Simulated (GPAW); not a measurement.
# Nb(110): dipole along the normal against field, fitted and tested on a withheld row

System: Nb(110), 7 Nb in the cell. Cell as run: a = 2.858, b = 2.858, c = 28.001 Å, angles 90.0, 90.0, 70.5°, 7 atoms. From the study “A 7-layer slab of Nb(110) in an electric field”.

Method: GPAW, PAW setups; slab in vacuum, relaxation; induced dipole against applied field (GPAW 26.7.0). Settings shared by all rows: cutoff 400 eV. The in-plane lattice was kept as typed, which isn't the functional's own and leaves some strain; spin-orbit coupling and temperature are left out.

Computed values, one withheld:

```csv
field (V/Å),dipole along the normal (e·Å)
-0.2,-0.1538
-0.1,-0.0760
-0.05,-0.0372
0,0.0018
0.05,0.0407
0.1,0.0796
0.2,?
0.3,0.2352
```

Q: Choose a law, fit it, and give the withheld dipole along the normal (field = 0.2 V/Å).

**Law.** In a weak field the induced dipole is proportional to the field, so the points should lie on a straight line whose intercept is the permanent dipole. In symbols, p = c0 + c1 F, with dipole along the normal in e·Å.

**Fit.** Least squares on 7 rows: the means are 0.0142857 for F and 0.0129 for the value; the sums about the means are Sxx = 0.153571 and Sxy = 0.119485. So c1 = Sxy/Sxx = 0.778042 and c0 = 0.0129 − c1 × 0.0142857 = 0.0017851.

```csv
field (V/Å),computed,fit,computed − fit
-0.2,-0.1538,-0.15382,0.00002
-0.1,-0.0760,-0.07602,0.00002
-0.05,-0.0372,-0.03712,-0.00008
0,0.0018,0.00179,0.00001
0.05,0.0407,0.04069,0.00001
0.1,0.0796,0.07959,0.00001
0.3,0.2352,0.23520,0.00000
```

The slope, 0.778 e Å²/V, is the response of the cell; times 14.40 eV Å it is a polarisability volume α of 11.2 Å³. Over the cell's area of 7.7 Å², 4πα/A = 18.3 Å, which in a slab model is d (1 − 1/ε).

**Prediction.** At field = 0.2 V/Å the law predicts 0.15739 e·Å. The computed value is 0.1574 e·Å, within one unit of its last digit of the prediction. The row lies between fitted rows, so this is an interpolation. The miss is of the size of the rounding of the printed values.

Measured cost of this study's runs, whether or not they are used above (GPAW, whole script, PBE, Nb, 7 atoms, k-mesh 12×12, cutoff 400 eV): 8 runs, 6.1 to 11 min each, on 1 thread of Intel Xeon 6975P-C (Granite Rapids), shared host.

[Logs are printed without paths, hosts, clocks, repeated set-up lines and the standing remarks that a program may print on its own settings, such as how far it seeks lower states.]

[Hosts, paths, dates, database ids (printed as entryN), source tags and the programs' standing remarks are cut or masked in the printed files.]
